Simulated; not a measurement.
# Simulated STM of Mo2NO2 MXene, 2 layers, AB, part 4 of 4

Wanted: filled- and empty-state images of Mo2NO2 MXene, 2 layers, AB.

Plane-wave DFT, PBE-D3(BJ), built-in PAW (the session's first sound run).

So far, work function, upper face (eV): step 3 (band densities for the images, PBE D3(BJ)) 6.11; step 4 (another functional: hamiltonian.xc = "lda") 6.47; step 5 (another functional: hamiltonian.xc = "rpbe") 5.96.

## 6. The same run with other settings

This step: plane-wave DFT, PBE-D3(BJ), built-in PAW; Tersoff-Hamann images.

A run with a changed input: it repeats the earlier run that gave the images with kpoints.mp_grid.grid from [24, 24, 1] to [6, 6, 1]; its output block differs too.

input.yaml

```yaml
crystal:
  lattice:
    - [3.1421506448, 0.0, 0.0]
    - [-1.5710753224, 2.7211822809, 0.0]
    - [0.0, 0.0, 28.2337950918]
  atoms:
    - { symbol: O, position: [0.3333333333, 0.6666666667, 0.30105765] }
    - { symbol: Mo, position: [0.6666666667, 0.3333333333, 0.3378769999] }
    - { symbol: "N", position: [0.0, 0.0, 0.3748161036] }
    - { symbol: Mo, position: [0.3333333333, 0.6666666667, 0.4117768087] }
    - { symbol: O, position: [0.6666666667, 0.3333333333, 0.4484145733] }
    - { symbol: O, position: [0.6666666667, 0.3333333333, 0.5515854267] }
    - { symbol: Mo, position: [0.0, 0.0, 0.5882231913] }
    - { symbol: "N", position: [0.3333333333, 0.6666666667, 0.6251838964] }
    - { symbol: Mo, position: [0.6666666667, 0.3333333333, 0.6621230001] }
    - { symbol: O, position: [0.0, 0.0, 0.69894235] }
kpoints:
  mp_grid: { grid: [6, 6, 1] }
hamiltonian:
  xc: pbe
  dispersion: d3bj
scf:
  occupations: { method: fermi_dirac, width: 0.05 }
  convergence: { dr2_threshold: 1.0e-09 }
  n_extra_bands: 18
efield:
  axis: 3
  dipole_correction: true
  ramp_position: 0.97
  ramp_width: 0.06
output:
  band_densities: [{ e_range: [-2.0, 0] }, { e_range: [0, 2.0] }]
  write_potential: true
  write_density: true
  volumetric_format: npy
```

On the command line:

```bash
$ dft run input.yaml --threads 4 --pin off --max-ram 6144MiB --backend cpu --events-out ev --progress --plain --runs-dir out
```

Numbers of over 12 decimals in the logs are rounded to 6 here.

Log:

```text
[...]
Crystal: 10 atoms, lattice volume = 241.409 Å³
Basis set: ecut = 420 eV, 4679 PW (Γ)
Bands: 63, of which v1, the nominal top of the filled ones, is band 45 counted from 1 (44 counted from 0)
Symmetry: 6 space group operations
k-points: 7 of 36 (time reversal used)
[...]
SCF iter   1: F=—  HF=-22864.960947 eV  |F-HF|=—  |Δ(HF+E_count)|=         —  Δρ=8.17e-3  dr2=1.34e-1  ethr=1.77e-3  p=0.000 e·Å  D=3.55e-14 V/Å  ΔV_dip=-0.00 eV  dr2_dipole=1.46e-5  V_vac-E_F(+/−)=6.11/6.11 eV  ⟨swp⟩=8.6  Hψ=2246  notcnv=0  defer=30
[...]
SCF iter  11: F=-22864.943783 eV  HF=-22864.943783 eV  |F-HF|=5.09e-11  |Δ(HF+E_count)|=  6.04e-10  Δρ=1.14e-7  dr2=3.82e-11  ethr=1.11e-12  p=0.000 e·Å  D=4.27e-9 V/Å  ΔV_dip=-0.00 eV  dr2_dipole=4.85e-16  V_vac-E_F(+/−)=6.09/6.09 eV  ⟨swp⟩=17.3  Hψ=1763  notcnv=0
SCF 1 converged in 11 iterations: F = -22864.943783 eV  dr2 = 3.82e-11
[...]
SCF converged after 11 iterations
Free energy (F): -22864.943783 eV
[...]
Internal energy: -22864.882177 eV  (E = F + TS)
E sigma→0 (E₀):  -22864.912980 eV
Entropy (-TS):   -0.061606 eV (-6.161 meV/atom)
Fermi energy:    3.645981 eV
Dipole field:    D = -0.000000 V/Å  (p = -0.000000 e·Å, saw-weighted, corrected)
Work function:   Φ+ = 6.0892 eV   Φ− = 6.0892 eV
[...]
--- Band table (eV; the first three rows and the last of 7) ---
  k-point 0: bands = [... 41 lower, 1.1429, 1.1433, 1.1433, 3.2912, 3.3359, 4.3676, 4.3676, 4.3699, ... 14 higher]
  k-point 1: bands = [... 41 lower, 1.9066, 2.2706, 2.2816, 3.1913, 3.2271, 4.6706, 4.6734, 4.8347, ... 14 higher]
  k-point 2: bands = [... 41 lower, 1.8035, 3.0544, 3.0589, 3.8265, 3.8856, 4.8947, 4.9181, 5.2251, ... 14 higher]
  k-point 6: bands = [... 41 lower, 2.7874, 2.7874, 2.8658, 2.9303, 2.9303, 5.1522, 5.1833, 5.1833, ... 14 higher]
--- Band densities, each state counted as filled ---
  window                                       electrons  max residual (eV)  cut levels
  e_range: [-2, 0]                             10.111111             3.7e-6           0
  e_range: [0, 2]                              13.444444             1.4e-4           0
```

It took 4.7 s on 4 threads of Arm Neoverse V1, shared host; peak memory 0.65 GiB; 18 s of CPU time.

| quantity | this run | earlier run | difference |
| --- | --- | --- | --- |
| work function, upper face (eV) | 6.089 | 6.107 | -0.017 |
| decay constant at -2 V (Å⁻¹) | 1.518 | 1.518 | 5.5e-4 |
| corrugation at -2 V, setpoint from 3 Å (Å) | 0.3138 | 0.3222 | -0.0084 |
| decay constant at +2 V (Å⁻¹) | 1.262 | 1.265 | -0.0028 |
| corrugation at +2 V, setpoint from 3 Å (Å) | 0.2413 | 0.2607 | -0.019 |

What moves beyond 0.01 in its unit (for the dipole 0.5 % and 5e-5 e·Å, for corrugations under 0.1 Å a tenth of their size): corrugation at +2 V, setpoint from 3 Å (-0.0194 Å) and work function, upper face (-0.0173 eV).

The change shows in the results, which are not taken further.

## 7. The same run with other settings

An input spoilt on purpose, to show how the run answers: it repeats the earlier run that gave the images with efield.axis from 3 to 2, and scf.max_iter set to 60; its output block differs too.

Changes to input.yaml since step 6:

```diff
@@ -17,3 +17,3 @@
 kpoints:
-  mp_grid: { grid: [6, 6, 1] }
+  mp_grid: { grid: [24, 24, 1] }
 hamiltonian:
@@ -25,4 +25,5 @@
   n_extra_bands: 18
+  max_iter: 60
 efield:
-  axis: 3
+  axis: 2
   dipole_correction: true
```

Log:

```text
scf.n_extra_bands = 18 over 45 filled bands (N_el = 90.0): the run solves 63 bands
Engine: dft, aarch64-unknown-linux-gnu
Pseudopotentials: kind: paw
Pseudopotential: O, paw, valence charge 6, recommended cutoff 420 eV (normal), O.paw
Pseudopotential: Mo, paw, valence charge 14, recommended cutoff 420 eV (normal), Mo.paw
Pseudopotential: N, paw, valence charge 5, recommended cutoff 420 eV (normal), N.paw
Functional definition: PBE
  parameter kappa = 0.804
  parameter beta = 0.066725
  exchange = pbe_x(kappa = kappa, mu = beta*pi^2/3)
  correlation = pbe_c(beta = beta)
Crystal: 10 atoms, lattice volume = 241.409 Å³
Basis set: ecut = 420 eV, 4679 PW (Γ)
Bands: 63, of which v1, the nominal top of the filled ones, is band 45 counted from 1 (44 counted from 0)
Symmetry: 2 space group operations
k-points: 157 of 576 (time reversal used)
Non-local potential: O, projectors of the file, l = 0: 2, l = 1: 2, l = 2: 1
Non-local potential: Mo, projectors of the file, l = 0: 3, l = 1: 2, l = 2: 2, l = 3: 1
Non-local potential: N, projectors of the file, l = 0: 2, l = 1: 2, l = 2: 1
PAW form: soft (Blöchl's): semilocal exchange-correlation on the pseudo side does not see the compensation charge
PAW one-centre angular grid: O, 110 points (default); XC on 64 Gauss nodes
PAW one-centre angular grid: Mo, 590 points (default); XC on 64 Gauss nodes
PAW one-centre angular grid: N, 110 points (default); XC on 64 Gauss nodes
Initial density: superposition of atomic densities (neutral atoms: chi_scale 0, normalization atom), corrected by the library's trained network
Initial wavefunctions: pseudopotential atomic-orbital guess
Functional: x = pbe(κ = 0.804, μ = 0.219515), c = pbe(β = 0.066725)
Error: efield: ion 2 (N) at fractional coordinate 0.0000 along the field axis lies inside the sawtooth ramp with 2 of the planes that the density is read on at each end, [0.8867, 0.1133] — the ramp must sit in vacuum (an ion there feels the fictitious reversed slope); set or move the ramp (efield.ramp_position / ramp_width) or move the geometry
```

Elapsed: 0.49 s, on 4 threads; peak memory 1 GiB.

The program refused the input before any cycle.

The program's message: “Error: efield: ion 2 (N) at fractional coordinate 0.0000 along the field axis lies inside the sawtooth ramp with 2 of the planes that the density is read on at each end, [0.8867, 0.1133] — the ramp mu …”

The fault put into the input: the field along an axis without vacuum.

## 8. Results

```
work function                                                       : 6.11 eV
filled states, sample bias -1.2 V, setpoint the mean density at 3 Å : corrugation 0.31 Å, highest over O
filled states, sample bias -1.2 V, setpoint the mean density at 5 Å : corrugation 0.073 Å, highest over O
filled states, sample bias -2 V, setpoint the mean density at 3 Å   : corrugation 0.32 Å, highest over O
filled states, sample bias -2 V, setpoint the mean density at 5 Å   : corrugation 0.079 Å, highest over O
filled states, sample bias -2.8 V, setpoint the mean density at 3 Å : corrugation 0.30 Å, highest over O
filled states, sample bias -2.8 V, setpoint the mean density at 5 Å : corrugation 0.073 Å, highest over O
empty states, sample bias +1.2 V, setpoint the mean density at 3 Å  : corrugation 0.28 Å, highest over O
empty states, sample bias +1.2 V, setpoint the mean density at 5 Å  : corrugation 0.055 Å, highest over O
empty states, sample bias +2 V, setpoint the mean density at 3 Å    : corrugation 0.26 Å, highest over O
empty states, sample bias +2 V, setpoint the mean density at 5 Å    : corrugation 0.039 Å, highest over O
empty states, sample bias +2.8 V, setpoint the mean density at 3 Å  : corrugation 0.059 Å, highest over O
empty states, sample bias +2.8 V, setpoint the mean density at 5 Å  : corrugation 0.0090 Å, too flat to name a site
```

In words: The bright spots lie over O in the filled states and over O in the empty states, with corrugations from 0.0090 to 0.32 Å. Between 3 and 5 Å the density falls as exp(−2κz) with κ from 1.08 to 1.52 Å⁻¹, so the current drops by a factor of 8.7 to 21 per ångström. The Tersoff-Hamann model takes an s-wave tip and leaves out forces between tip and sample. The first relaxation ran with spin and lost its moment, and the later runs have none; other magnetic states were not tried. Spin-orbit coupling is left out, which matters for the bands of elements this heavy. The MXene's terminations sit over the metal atoms of its far layer; the site over carbon or nitrogen, which some compounds prefer, was not run.

[Logs are printed without paths, hosts, clocks, repeated set-up lines and the standing remarks that a program may print on its own settings, such as how far it seeks lower states.]

[Hosts, paths, dates, database ids (printed as entryN), source tags and the programs' standing remarks are cut or masked in the printed files.]
